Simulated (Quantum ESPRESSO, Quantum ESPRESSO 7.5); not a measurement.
# 1T-PtS2, 1 layer: vacuum convergence

Aim: how far one choice must go before the vacuum level and the energy of 1T-PtS2, 1 layer stand still, and what it costs.

Method: plane-wave DFT, PBE, GBRV ultrasoft pseudopotentials, in Quantum ESPRESSO 7.5.

## 1. Set-up

The cell holds 3 atoms: 2 S and 1 Pt. Its edges and angles: a = 3.570 Å, b = 3.570 Å, c = 26.014 Å, α = 90.0°, β = 90.0°, γ = 120.0°. It derives from PtS2. Vacuum lies along c.

## 2. Ground state: 24 Å of vacuum

The first run is the reference of the series.

The input, c0.in:

```
&control
  prefix = 'c0'
  outdir = './out'
  pseudo_dir = './pseudo'
  calculation = 'scf'
  tprnfor = .true.
/
&system
  ibrav = 0
  nat = 3
  ntyp = 2
  ecutwfc = 40
  ecutrho = 200
  occupations = 'smearing'
  smearing = 'fd'
  degauss = 0.004
/
&electrons
  conv_thr = 1e-07
  mixing_beta = 0.4
  electron_maxstep = 120
  mixing_mode = 'local-TF'
/
ATOMIC_SPECIES
  S   32.0600  s_pbe_v1.4.uspp.F.UPF
  Pt  195.0840  pt_pbe_v1.4.uspp.F.UPF
CELL_PARAMETERS angstrom
  3.57000000000000 0.00000000000000 0.00000000000000
  -1.78500000000000 3.09171069151045 0.00000000000000
  0.00000000000000 0.00000000000000 26.01408639338038
ATOMIC_POSITIONS crystal
  S   0.666666666667 0.333333333333 0.461288542620
  Pt  0.000000000000 0.000000000000 0.500000000000
  S   0.333333333333 0.666666666667 0.538711457380
K_POINTS automatic
  12 12 1 0 0 0
```

On the command line:

```console
OMP_NUM_THREADS=1 mpirun -n 4 pw.x -nk 4 -in c0.in > c0.out
```

Output:

```text
Program PWSCF v.7.5 starts
[citation notice left out]

     Parallel version (MPI & OpenMP), running on       4 processor cores
     Number of MPI processes:                 4
     Threads/MPI process:                     1

     MPI processes distributed on     1 nodes
[...]
Current dimensions of program PWSCF are:
     Max number of different atomic species (ntypx) = 10
     Max number of k-points (npk) =  40000
     Max angular momentum in pseudopotentials (lmaxx) =  4
     Message from routine setup:
     using ibrav=0 with symmetry is DISCOURAGED, use correct ibrav instead

     K-points division:     npool     =       4
     Subspace diagonalization in iterative solution of the eigenvalue problem:
     a serial algorithm will be used

     G-vector sticks info
     --------------------
     sticks:   dense  smooth     PW     G-vecs:    dense   smooth      PW
     Sum         637     499    151                92645    66311   11047

     Using Slab Decomposition

     bravais-lattice index     =            0
     lattice parameter (alat)  =       6.7463  a.u.
     unit-cell volume          =    1937.6362 (a.u.)^3
     number of atoms/cell      =            3
     number of atomic types    =            2
     number of electrons       =        28.00
     number of Kohn-Sham states=           18
     kinetic-energy cutoff     =      40.0000  Ry
     charge density cutoff     =     200.0000  Ry
     scf convergence threshold =      1.0E-07
     mixing beta               =       0.4000
     number of iterations used =            8  local-TF  mixing
     Exchange-correlation=  SLA  PW   PBX  PBC
                           (   1   4   3   4   0   0   0)

     celldm(1)=   6.746322  celldm(2)=   0.000000  celldm(3)=   0.000000
     celldm(4)=   0.000000  celldm(5)=   0.000000  celldm(6)=   0.000000

     crystal axes: (cart. coord. in units of alat)
               a(1) = (   1.000000   0.000000   0.000000 )
               a(2) = (  -0.500000   0.866025   0.000000 )
               a(3) = (   0.000000   0.000000   7.286859 )

     reciprocal axes: (cart. coord. in units 2 pi/alat)
               b(1) = (  1.000000  0.577350 -0.000000 )
               b(2) = (  0.000000  1.154701  0.000000 )
               b(3) = (  0.000000 -0.000000  0.137233 )

     PseudoPot. # 1 for S  read from file:
     ./pseudo/s_pbe_v1.4.uspp.F.UPF
     Pseudo is Ultrasoft + core correction, Zval =  6.0
     Generated by new atomic code, or converted to UPF format
     Using radial grid of  907 points,  6 beta functions with:
                l(1) =   0
                l(2) =   0
                l(3) =   1
                l(4) =   1
                l(5) =   2
                l(6) =   2
     Q(r) pseudized with  8 coefficients,  rinner =    1.300   1.300   1.300
                                                       1.300   1.300

     PseudoPot. # 2 for Pt read from file:
     ./pseudo/pt_pbe_v1.4.uspp.F.UPF
     Pseudo is Ultrasoft + core correction, Zval = 16.0
     Generated by new atomic code, or converted to UPF format
     Using radial grid of  985 points,  6 beta functions with:
                l(1) =   0
                l(2) =   0
                l(3) =   1
                l(4) =   1
                l(5) =   2
                l(6) =   2
     Q(r) pseudized with  8 coefficients,  rinner =    1.300   1.300   1.300
                                                       1.300   1.300

     atomic species   valence    mass     pseudopotential
     S                 6.00    32.06000     S ( 1.00)
     Pt               16.00   195.08400     Pt( 1.00)

     12 Sym. Ops., with inversion, found

   Cartesian axes

     site n.     atom                  positions (alat units)
         1        S      tau(   1) = (   0.5000000   0.2886751   3.3613445  )
         2        Pt     tau(   2) = (   0.0000000   0.0000000   3.6434295  )
         3        S      tau(   3) = (  -0.0000000   0.5773503   3.9255144  )

     number of k points=    19  Fermi-Dirac smearing, width (Ry)=  0.0040
                       cart. coord. in units 2pi/alat
        k(    1) = (   0.0000000   0.0000000   0.0000000), wk =   0.0138889
        k(    2) = (   0.0000000   0.0962250   0.0000000), wk =   0.0833333
        k(    3) = (   0.0000000   0.1924501   0.0000000), wk =   0.0833333
        k(    4) = (   0.0000000   0.2886751   0.0000000), wk =   0.0833333
        k(    5) = (   0.0000000   0.3849002   0.0000000), wk =   0.0833333
        k(    6) = (   0.0000000   0.4811252   0.0000000), wk =   0.0833333
        k(    7) = (   0.0000000  -0.5773503   0.0000000), wk =   0.0416667
        k(    8) = (   0.0833333   0.1443376   0.0000000), wk =   0.0833333
        k(    9) = (   0.0833333   0.2405626   0.0000000), wk =   0.1666667
        k(   10) = (   0.0833333   0.3367877   0.0000000), wk =   0.1666667
[...]
k(   19) = (   0.3333333   0.5773503   0.0000000), wk =   0.0277778

     Dense  grid:    92645 G-vectors     FFT dimensions: (  32,  32, 225)

     Smooth grid:    66311 G-vectors     FFT dimensions: (  27,  27, 200)

     Estimated max dynamical RAM per process >     147.57 MB

     Estimated total dynamical RAM >     522.41 MB

     Initial potential from superposition of free atoms

     starting charge      27.4999, renormalised to      28.0000

     negative rho (up, down):  1.857E-01 0.000E+00
     Starting wfcs are   20 randomized atomic wfcs

     total cpu time spent up to now is        1.3 secs

     per-process dynamical memory:    70.7 Mb

     Self-consistent Calculation

     iteration #  1     ecut=    40.00 Ry     beta= 0.40
     Davidson diagonalization with overlap
     ethr =  1.00E-02,  avg # of iterations =  5.7

     negative rho (up, down):  1.700E-01 0.000E+00

     total cpu time spent up to now is        4.1 secs

     total energy              =    -258.96649825 Ry
     estimated scf accuracy    <       2.08733893 Ry

     iteration #  2     ecut=    40.00 Ry     beta= 0.40
[...]
negative rho (up, down):  1.687E-01 0.000E+00

[...]
total energy              =    -258.75628218 Ry
     estimated scf accuracy    <       0.67833363 Ry

     iteration #  3     ecut=    40.00 Ry     beta= 0.40
[...]
negative rho (up, down):  1.840E-01 0.000E+00

[...]
total energy              =    -258.91244121 Ry
     estimated scf accuracy    <       0.03698808 Ry

     iteration #  4     ecut=    40.00 Ry     beta= 0.40
[...]
negative rho (up, down):  1.964E-01 0.000E+00

[...]
total energy              =    -258.92326811 Ry
     estimated scf accuracy    <       0.01199022 Ry

     iteration #  5     ecut=    40.00 Ry     beta= 0.40
[...]
negative rho (up, down):  1.951E-01 0.000E+00

[...]
total energy              =    -258.92203575 Ry
     estimated scf accuracy    <       0.00485209 Ry

     iteration #  6     ecut=    40.00 Ry     beta= 0.40
[...]
negative rho (up, down):  1.866E-01 0.000E+00

[...]
total energy              =    -258.92246721 Ry
     estimated scf accuracy    <       0.00115304 Ry

     iteration #  7     ecut=    40.00 Ry     beta= 0.40
[...]
negative rho (up, down):  1.865E-01 0.000E+00

[...]
total energy              =    -258.92249054 Ry
     estimated scf accuracy    <       0.00047376 Ry

     iteration #  8     ecut=    40.00 Ry     beta= 0.40
[...]
negative rho (up, down):  1.818E-01 0.000E+00

[...]
total energy              =    -258.92199237 Ry
     estimated scf accuracy    <       0.00061915 Ry

     iteration #  9     ecut=    40.00 Ry     beta= 0.40
[...]
negative rho (up, down):  1.781E-01 0.000E+00

[...]
total energy              =    -258.92201245 Ry
     estimated scf accuracy    <       0.00030392 Ry

     iteration # 10     ecut=    40.00 Ry     beta= 0.40
[...]
negative rho (up, down):  1.747E-01 0.000E+00

[...]
total energy              =    -258.92190399 Ry
     estimated scf accuracy    <       0.00010295 Ry

     iteration # 11     ecut=    40.00 Ry     beta= 0.40
[...]
c_bands:  1 eigenvalues not converged
[...]
negative rho (up, down):  1.733E-01 0.000E+00

[...]
total energy              =    -258.92191616 Ry
     estimated scf accuracy    <       0.00002755 Ry

     iteration # 12     ecut=    40.00 Ry     beta= 0.40
[...]
c_bands:  1 eigenvalues not converged
     c_bands:  1 eigenvalues not converged
[...]
negative rho (up, down):  1.728E-01 0.000E+00

[...]
total energy              =    -258.92189674 Ry
     estimated scf accuracy    <       0.00005326 Ry

     iteration # 13     ecut=    40.00 Ry     beta= 0.40
[...]
negative rho (up, down):  1.727E-01 0.000E+00

[...]
total energy              =    -258.92190239 Ry
     estimated scf accuracy    <       0.00000179 Ry

     iteration # 14     ecut=    40.00 Ry     beta= 0.40
[...]
negative rho (up, down):  1.727E-01 0.000E+00

[...]
End of self-consistent calculation

          k = 0.0000 0.0000 0.0000 (  8295 PWs)   bands (ev):

   -56.5859 -56.5859 -56.2217 -18.5325 -14.8288 -10.2994 -10.2994  -8.6510
    -6.7223  -6.7223  -3.9748  -3.7913  -3.7913  -3.4952   0.6504   0.6504
     2.2106   2.2693

          k = 0.0000 0.0962 0.0000 (  8251 PWs)   bands (ev):

   -56.5874 -56.5863 -56.2215 -18.4319 -14.9150 -10.2243 -10.2059  -8.5841
    -6.8619  -6.8029  -4.3592  -3.7738  -3.7729  -3.1979   0.1253   0.4699
     2.4040   2.4286

          k = 0.0000 0.1925 0.0000 (  8262 PWs)   bands (ev):

   -56.5918 -56.5873 -56.2210 -18.1405 -15.1360 -10.0106  -9.9651  -8.4139
    -7.2426  -6.9835  -5.0474  -3.8342  -3.2947  -3.1948  -0.7908   0.1719
     2.7781   2.8144

          k = 0.0000 0.2887 0.0000 (  8278 PWs)   bands (ev):

   -56.5977 -56.5888 -56.2203 -17.6921 -15.4129  -9.7096  -9.6989  -8.3508
    -7.5730  -7.1376  -5.5039  -4.1704  -3.6804  -2.9049  -1.3221   0.0808
     2.7828   3.3698

          k = 0.0000 0.3849 0.0000 (  8286 PWs)   bands (ev):

   -56.6036 -56.5903 -56.2195 -17.1556 -15.6775  -9.8201  -9.3736  -8.4012
    -7.3954  -7.1305  -5.7462  -4.7916  -4.4063  -3.1947  -0.9876   0.2171
     2.5885   4.0768

          k = 0.0000 0.4811 0.0000 (  8308 PWs)   bands (ev):

   -56.6079 -56.5914 -56.2190 -16.6510 -15.8972 -10.3077  -9.1479  -8.0094
    -7.2036  -6.8487  -5.9969  -5.5453  -4.7977  -3.8184  -0.4159   0.4026
     2.6919   4.1273

[...]
the Fermi energy is    -2.0498 ev

!    total energy              =    -258.92190287 Ry
     estimated scf accuracy    <       0.00000003 Ry
     smearing contrib. (-TS)   =      -0.00000002 Ry
     internal energy E=F+TS    =    -258.92190285 Ry

     The total energy is F=E-TS. E is the sum of the following terms:
     one-electron contribution =   -1668.78971782 Ry
     hartree contribution      =     835.65703755 Ry
     xc contribution           =     -74.00832093 Ry
     ewald contribution        =     648.21909835 Ry

     convergence has been achieved in  14 iterations

     negative rho (up, down):  1.727E-01 0.000E+00

     Forces acting on atoms (cartesian axes, Ry/au):

     atom    1 type  1   force =    -0.00000000   -0.00000000   -0.12196630
     atom    2 type  2   force =     0.00000000    0.00000000    0.00000000
     atom    3 type  1   force =    -0.00000000   -0.00000000    0.12196630

     Total force =     0.172486     Total SCF correction =     0.000140

[...]
=------------------------------------------------------------------------------=
   JOB DONE.
=------------------------------------------------------------------------------=
```

The job ended after 38 s (4 MPI ranks of Arm Neoverse V1, shared host; peak memory 0.67 GiB).

Numbers from this step:

- free energy: -3522.8120 eV
- Fermi energy: -2.050 eV
- valence top, on the run's zero: -2.791 eV
- conduction bottom, on the run's zero: -1.322 eV
- gap by band count: 1.469 eV

The program's own clock; routines nest. Time by routine:

| routine | wall time (s) | calls |
| --- | --- | --- |
| PWSCF | 37.85 | 1 |
| electrons | 36.08 | 1 |
| c_bands | 19.83 | 14 |
| cegterg | 18 | 70 |
| h_psi | 14.58 | 648 |
| fftw | 13.7 | 8708 |
| vloc_psi | 12.6 | 648 |
| mix_rho | 7.19 | 14 |
| sum_band | 5.34 | 14 |
| ffts | 4.71 | 1628 |
| newd | 2.56 | 15 |
| v_of_rho | 1.28 | 15 |
| calbec | 1.24 | 738 |
| init_run | 1.16 | 1 |

The run needed 14 iterations to bring the estimated error under 1e-07 Ry; the largest force on any atom, held or free, is 3.14 eV/Å, so this geometry is far from relaxed and its levels are not those of the real material.

## 3. Electrostatic potential

plot_num = 11 writes the bare and Hartree potential. It leaves out exchange and correlation, which fade slowly, so it flattens close to the surface.

The input, c0.pot.in:

```
&inputpp
  prefix = 'c0'
  outdir = './out'
  filplot = 'c0.pot.dat'
  plot_num = 11
/
```

On the command line:

```console
OMP_NUM_THREADS=1 mpirun -n 4 pp.x -in c0.pot.in > c0.pot.out
```

Output:

```text
[banner, memory and clock lines left out]
Program POST-PROC v.7.5 starts

          URL

     ./out/c0.save/

     IMPORTANT: XC functional enforced from input :
     Exchange-correlation= PBE
                           (   1   4   3   4   0   0   0)
     Any further DFT definition will be discarded
     Please, verify this is what you really want

     negative rho (up, down):  1.727E-01 0.000E+00

     Calling punch_plot, plot_num =  11
     Writing data to file  c0.pot.dat
     Message from routine chdens:
     namelist plot not found or invalid, exiting
```

Run time: 1.1 s. Hardware: 4 MPI ranks; peak memory 0.11 GiB.

This step gave:

```
potential in the middle of the vacuum, over the valence top : 5.911 eV
```

Electrostatic potential energy of an electron; zero at the highest filled level of the SCF mesh. Table of potential energy, planar mean by z:

| z (Å) | potential energy, planar mean (eV) |
| --- | --- |
| 0 | 5.91 |
| 1 | 5.91 |
| 2 | 5.91 |
| 3 | 5.91 |
| 4 | 5.91 |
| 5 | 5.91 |
| 6 | 5.91 |
| 7 | 5.91 |
| 8 | 5.91 |
| 9 | 5.91 |
| 10 | 5.81 |
| 11 | 3.92 |
| 12 | -11.8 |
| 13 | -16.5 |
| 14 | -12.0 |
| 15 | 3.82 |
| 16 | 5.81 |
| 17 | 5.91 |
| 18 | 5.91 |
| 19 | 5.91 |
| 20 | 5.91 |
| 21 | 5.91 |
| 22 | 5.91 |
| 23 | 5.91 |
| 24 | 5.91 |
| 25 | 5.91 |

Inside the slab this potential holds the local part of the pseudopotentials, which can be repulsive at the nuclei; only its value in the vacuum has a meaning of its own.

## 4. Self-consistent run: 18 Å of vacuum

c2.in, as its differences from the input of step 2:

```diff
@@ -1,3 +1,3 @@
 &control
-  prefix = 'c0'
+  prefix = 'c2'
   outdir = './out'
@@ -29,7 +29,7 @@
   -1.78500000000000 3.09171069151045 0.00000000000000
-  0.00000000000000 0.00000000000000 26.01408639338038
+  0.00000000000000 0.00000000000000 20.01408639338038
 ATOMIC_POSITIONS crystal
-  S   0.666666666667 0.333333333333 0.461288542620
+  S   0.666666666667 0.333333333333 0.449683279222
   Pt  0.000000000000 0.000000000000 0.500000000000
-  S   0.333333333333 0.666666666667 0.538711457380
+  S   0.333333333333 0.666666666667 0.550316720778
 K_POINTS automatic
```

On the command line:

```console
OMP_NUM_THREADS=1 mpirun -n 4 pw.x -nk 4 -in c2.in > c2.out
```

Output:

```text
[banner, memory and clock lines left out]
Program PWSCF v.7.5 starts
[...]
Message from routine setup:
[...]
number of electrons       =        28.00
     number of Kohn-Sham states=           18
     kinetic-energy cutoff     =      40.0000  Ry
     charge density cutoff     =     200.0000  Ry
[...]
number of k points=    19  Fermi-Dirac smearing, width (Ry)=  0.0040
[...]
Dense  grid:    71127 G-vectors     FFT dimensions: (  32,  32, 180)
[...]
negative rho (up, down):  1.784E-01 0.000E+00
     Starting wfcs are   20 randomized atomic wfcs
[...]
negative rho (up, down):  1.662E-01 0.000E+00
[...]
estimated scf accuracy    <       2.09196708 Ry
[...]
negative rho (up, down):  1.679E-01 0.000E+00
[...]
estimated scf accuracy    <       0.67988444 Ry
[...]
negative rho (up, down):  1.802E-01 0.000E+00
[...]
estimated scf accuracy    <       0.03626568 Ry
[...]
negative rho (up, down):  1.908E-01 0.000E+00
[...]
estimated scf accuracy    <       0.01324556 Ry
[...]
negative rho (up, down):  1.898E-01 0.000E+00
[...]
estimated scf accuracy    <       0.00496844 Ry
[...]
negative rho (up, down):  1.818E-01 0.000E+00
[...]
estimated scf accuracy    <       0.00108650 Ry
[...]
negative rho (up, down):  1.810E-01 0.000E+00
[...]
estimated scf accuracy    <       0.00038841 Ry
[...]
negative rho (up, down):  1.745E-01 0.000E+00
[...]
estimated scf accuracy    <       0.00049312 Ry
[...]
negative rho (up, down):  1.702E-01 0.000E+00
[...]
estimated scf accuracy    <       0.00014393 Ry
[...]
negative rho (up, down):  1.684E-01 0.000E+00
[...]
estimated scf accuracy    <       0.00002000 Ry
[...]
negative rho (up, down):  1.683E-01 0.000E+00
[...]
estimated scf accuracy    <       0.00000251 Ry
[...]
negative rho (up, down):  1.683E-01 0.000E+00
[...]
estimated scf accuracy    <       0.00000072 Ry
[...]
negative rho (up, down):  1.683E-01 0.000E+00
[...]
estimated scf accuracy    <       0.00000018 Ry
[...]
negative rho (up, down):  1.683E-01 0.000E+00
[...]
the Fermi energy is    -1.1152 ev
!    total energy              =    -258.92190688 Ry
     estimated scf accuracy    <          5.7E-09 Ry
     smearing contrib. (-TS)   =      -0.00000002 Ry
     internal energy E=F+TS    =    -258.92190687 Ry
[...]
one-electron contribution =   -1203.10087585 Ry
     hartree contribution      =     603.77537893 Ry
     xc contribution           =     -74.00848731 Ry
     ewald contribution        =     414.41207736 Ry
     convergence has been achieved in  14 iterations
     negative rho (up, down):  1.683E-01 0.000E+00
[...]
Total force =     0.172280     Total SCF correction =     0.000157
[...]
```

Wall time 28 s (4 MPI ranks); peak memory 0.39 GiB; 1.8 min of CPU time.

Read from the output:

- Fermi energy: -1.115 eV
- valence top, on the run's zero: -1.857 eV
- conduction bottom, on the run's zero: -0.3874 eV

The program's own clock; routines nest. Time by routine:

| routine | wall time (s) | calls |
| --- | --- | --- |
| PWSCF | 27.04 | 1 |
| electrons | 25.58 | 1 |
| c_bands | 13.89 | 14 |
| cegterg | 12.35 | 70 |
| h_psi | 10.07 | 484 |
| fftw | 9.54 | 8232 |
| vloc_psi | 8.73 | 484 |
| mix_rho | 4.82 | 14 |
| sum_band | 3.97 | 14 |
| ffts | 2.97 | 1614 |
| newd | 2.01 | 15 |
| v_of_rho | 1 | 15 |
| init_run | 0.94 | 1 |
| calbec | 0.87 | 574 |

## 5. Potential by pp.x

The input, c2.pot.in:

```
&inputpp
  prefix = 'c2'
  outdir = './out'
  filplot = 'c2.pot.dat'
  plot_num = 11
/
```

On the command line:

```console
OMP_NUM_THREADS=1 mpirun -n 4 pp.x -in c2.pot.in > c2.pot.out
```

Run time: 1 s. Hardware: 4 MPI ranks; peak memory 0.1 GiB.

Numbers from this step:

| Item | Value |
| --- | --- |
| potential in the middle of the vacuum, over the valence top | 5.912 eV |

Counted from each run's own zero (the valence top), the vacuum level differs from the first run's by +1 meV.

[end of part 1 of 2]

[Logs are printed without paths, hosts, clocks, repeated set-up lines and the standing remarks that a program may print on its own settings, such as how far it seeks lower states.]

[Hosts, paths, dates, database ids (printed as entryN), source tags and the programs' standing remarks are cut or masked in the printed files.]

[Maps of the electrostatic potential energy from the unnamed code leave out the sawtooth potential of an applied field or a dipole correction, so their vacuum need not be flat; planar profiles and work functions include it.]
